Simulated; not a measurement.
# Quasiparticle gap of BeS (honeycomb bilayer), part 2 of 2

Wanted: the fundamental gap of BeS (honeycomb bilayer) with a many-body correction, and what it costs.

PBEsol, then G0W0 on it, plane waves, PAW. Known limits of the many-body steps: not at the basis limit; coarse mesh for a sheet.

So far. Step 2 (Bands along the symmetry lines): The gap is indirect, with the least direct gap 0.13 eV higher. Step 3 (One-shot GW): The gap on the mesh goes from 3.50 eV to 5.61 eV, a correction of +2.11 eV. Between the two edge states, bare exchange in place of the xc potential would open the gap by 7.52 eV, and correlation takes back 5.41 eV.

## Step 3: One-shot GW (continued)

Level of this step: G0W0 on PBEsol, plane waves, PAW.

Limits: finite bands, cutoff and mesh; coarse mesh for a sheet. v1 is the top filled band, c1 the lowest empty one. Levels before and after the correction, in eV, zero at the valence-band top of each column:

|  | conduction bottom | valence top |
| --- | --- | --- |
| Kohn-Sham | 3.50 | 0.00 |
| G0W0 | 5.61 | 0.00 |

|  | level | occupation | energy (eV) |
| --- | --- | --- | --- |
| Kohn-Sham | (0 -0.5 0) v2 | 2 | -1.344 |
| Kohn-Sham | (0 -0.5 0) v1 | 2 | -0.194 |
| Kohn-Sham | (0 -0.5 0) c1 | 0 | 3.496 |
| Kohn-Sham | (0 -0.5 0) c2 | 0 | 4.612 |
| Kohn-Sham | (0.333 0.333 0) v2 | 2 | -0.906 |
| Kohn-Sham | (0.333 0.333 0) v1 | 2 | 0.000 |
| Kohn-Sham | (0.333 0.333 0) c1 | 0 | 3.625 |
| Kohn-Sham | (0.333 0.333 0) c2 | 0 | 4.912 |
| G0W0 | (0 -0.5 0) v2 | 2 | -1.351 |
| G0W0 | (0 -0.5 0) v1 | 2 | -0.187 |
| G0W0 | (0 -0.5 0) c1 | 0 | 5.607 |
| G0W0 | (0 -0.5 0) c2 | 0 | 6.927 |
| G0W0 | (0.333 0.333 0) v2 | 2 | -0.871 |
| G0W0 | (0.333 0.333 0) v1 | 2 | 0.000 |
| G0W0 | (0.333 0.333 0) c1 | 0 | 5.755 |
| G0W0 | (0.333 0.333 0) c2 | 0 | 7.101 |

The parts of the quasiparticle energy at the two band edges (eV; QP = start + Σx + Σc − Vxc):

| run | edge | start | Σx | Σc | Vxc | Z | QP |
| --- | --- | --- | --- | --- | --- | --- | --- |
| G0W0 | valence top | -6.46 | -17.40 | 2.03 | -14.19 | 0.77 | -7.64 |
| G0W0 | conduction bottom | -2.96 | -5.10 | -3.38 | -9.41 | 0.81 | -2.03 |

## Step 4: Spin-orbit coupling

The many-body steps leave out spin-orbit coupling, so its effect is taken from a two-component run, with twice the bands.

This step: DFT, PBEsol with spin-orbit coupling, plane waves, PAW.

Input file input.yaml:

```yaml
crystal:
  lattice:
    - [3.4279533215, 0.0, 0.0]
    - [-1.7139766608, 2.9686946594, 0.0]
    - [0.0, 0.0, 29.6]
  atoms:
    - { symbol: Be, position: [0.3333333333, 0.6666666667, 0.4498590518] }
    - { symbol: S, position: [0.6666666667, 0.3333333333, 0.4460647777] }
    - { symbol: Be, position: [0.6666666667, 0.3333333333, 0.5462707596] }
    - { symbol: S, position: [0.0, 0.0, 0.5539352223] }
  periodic: [true, true, false]
kpoints:
  mp_grid: { grid: [6, 6, 1] }
  band_path:
    path: [[0.0, 0.0, 0.0], [0.5, 0.0, 0.0], [0.3333333333, 0.3333333333, 0.0]]
    npoints: 1
hamiltonian:
  xc: pbesol
scf:
  occupations: { method: fixed }
  n_extra_bands: 10
magnetization:
  noncollinear: true
  spin_orbit: true
output:
  eigenvalues: true
```

Command:

```
dft run input.yaml --threads 4 --pin off --max-ram 17510MiB --backend cpu --events-out ev --progress --plain --runs-dir out
```

Numbers of over 12 decimals in the logs are rounded to 6 here.

Log:

```text
[...]
non-collinear run that drives no moment, with spin-orbit: no starting moment large enough to seed its density (crystal.atoms[].spin), no starting occupations that ask for one, no magnetisation constraint and no magnetic field, so the semilocal B_xc is pinned to zero
Crystal: 4 atoms, lattice volume = 301.226 Å³
Basis set: ecut = 420 eV, 5847 PW (Γ)
Bands: 26, of which v1, the nominal top of the filled ones, is band 16 counted from 1 (15 counted from 0)
Symmetry: 6 space group operations + 6 with time reversal
[...]
k-points: 7 of 36 (time reversal used)
Projection manifold: j_resolved (fully-relativistic pseudo-atomic orbitals)
[...]
SCF iter   1: F=—  HF=-1954.389361 eV  |F-HF|=—  |Δ(HF+E_count)|=         —  Δρ=2.23e-2  dr2=1.84e0  dr2_m=0.00e0 (ungated)  ethr=3.10e-3  |M|=0.00e0 ∫|m|=0.00e0 μB  |m|>n=0.0e0 m-floor=0.0e0 τ_xc=0.0e0  β_m=0.30  ⟨swp⟩=9.6  Hψ=1275  notcnv=0  defer=42
[...]
SCF iter   9: F=-1953.793411 eV  HF=-1953.793411 eV  |F-HF|=2.70e-8  |Δ(HF+E_count)|=   3.72e-7  Δρ=3.32e-6  dr2=4.12e-8  dr2_m=0.00e0 (ungated)  ethr=6.25e-10  |M|=0.00e0 ∫|m|=0.00e0 μB  |m|>n=0.0e0 m-floor=0.0e0 τ_xc=0.0e0  ⟨swp⟩=29.3  Hψ=2010  notcnv=0
SCF 1 converged in 9 iterations: F = -1953.793411 eV  dr2 = 4.12e-8
[...]
SCF converged after 9 iterations
Magnetization: |M| = 0.0000 μB,  M = (+0.0000, +0.0000, +0.0000) μB
Absolute magnetization: 0.0000 μB (∫|m|)
  site 0: m = (+0.0000, +0.0000, +0.0000) μB, |m| = 0.0000 μB  (R = 0.82 Å)
  site 1: m = (+0.0000, +0.0000, +0.0000) μB, |m| = 0.0000 μB  (R = 0.82 Å)
  site 2: m = (+0.0000, +0.0000, +0.0000) μB, |m| = 0.0000 μB  (R = 0.82 Å)
  site 3: m = (+0.0000, +0.0000, +0.0000) μB, |m| = 0.0000 μB  (R = 0.82 Å)
Free energy (F): -1953.793411 eV
[...]
Internal energy: -1953.793411 eV  (E = F + TS)
E sigma→0 (E₀):  -1953.793411 eV
Fermi energy:    -6.459592 eV
[...]
--- Band table (eV; the first three rows and the last of 7) ---
  k-point 0: bands = [... 12 lower, -6.7926, -6.7926, -6.7364, -6.7364, -1.6431 (-1.6432°), -1.6431 (-1.6432°), -0.6194 (-0.6195°?), -0.6194 (-0.6195°?), ... 6 higher]
  k-point 1: bands = [... 12 lower, -7.3257, -7.3111, -7.2150, -7.2116, -1.3156 (-1.3156°), -1.3145 (-1.3145°), -0.8718 (-0.8720°), -0.8712 (-0.8715°), ... 6 higher]
  k-point 2: bands = [... 12 lower, -7.9169, -7.9165, -6.7785, -6.7765, -2.0350, -2.0330, -1.6254, -1.6248, ... 6 higher]
  k-point 6: bands = [... 12 lower, -7.3669, -7.3644, -6.4604, -6.4596, -2.8354, -2.8340, -1.5482, -1.5479, ... 6 higher]
  ° read free of the cell's end (the report's vacuum.weakly_bound_levels)
[...]
```

The job ended after 7.6 s (4 threads of Arm Neoverse V1, shared host; peak memory 0.97 GiB; 29 s of CPU time).

Numbers from this step:

```yaml
gap: 3.496 eV
valence_top_at: K
conduction_bottom_at: M
least_direct_gap: 3.624 eV
cell_height: 29.60 Å
thickness_between_outer_atoms: 3.193 Å
ionisation_potential_top_face: 6.969 eV
electron_affinity_top_face: 3.473 eV
```

The gap is that of PBEsol.

With spin-orbit coupling the PBEsol gap goes from 3.496 eV to 3.496 eV, a change of −0.0004 eV, read at the same corners and edge points and on the mesh. Added to the G0W0 gap, 5.607 eV, it gives 5.607 eV.

## Step 5: What came out

| Item | Value |
| --- | --- |
| PBEsol gap | 3.50 eV, indirect |
| G0W0 gap on the mesh | 5.61 eV, from k = (0.333, 0.333, 0.000) to k = (0.000, -0.500, 0.000) |
| with the spin-orbit change | 5.61 eV |
| GW settings | 6×6×1 mesh, 444 empty bands, screening to 75 eV |
| known limits | not at the basis limit; coarse mesh for a sheet |

**Reading.** G0W0 changes the gap by +2.11 eV, from 3.50 eV to 5.61 eV on the mesh: the valence edge shifts by −1.18 eV and the conduction edge by +0.93 eV on the run's own scale; in a sheet such absolute shifts are far from their band limit. Z is 0.77 and 0.81 at the edges, as usual for well-defined quasiparticles. The GW step took 2.8 min, about 64 times the 2.6 s of the PBEsol step. The run is at finite bands, cutoff and mesh; with a second rung (187 bands and 41 eV gave 5.52 eV, 452 bands and 75 eV 5.61 eV), a line in one over the bands estimates the limit at 5.67 eV on this mesh. The mesh in the plane is coarse for a sheet; gap and any exciton binding can still move on denser ones.

[Paths, hosts, dates, memory and timing lines, banners, echoed tables and standing remarks are left out of the program output.]

[Logs are printed without paths, hosts, clocks, repeated set-up lines and the standing remarks that a program may print on its own settings, such as how far it seeks lower states.]

[Runs of the session that timed out or met a known fault of the program may be left out.]

[Cells called generated may have been cut or substituted from an entry of the Crystallography Open Database or the Materials Project.]

[Hosts, paths, dates, database ids (printed as entryN), source tags and the programs' standing remarks are cut or masked in the printed files.]
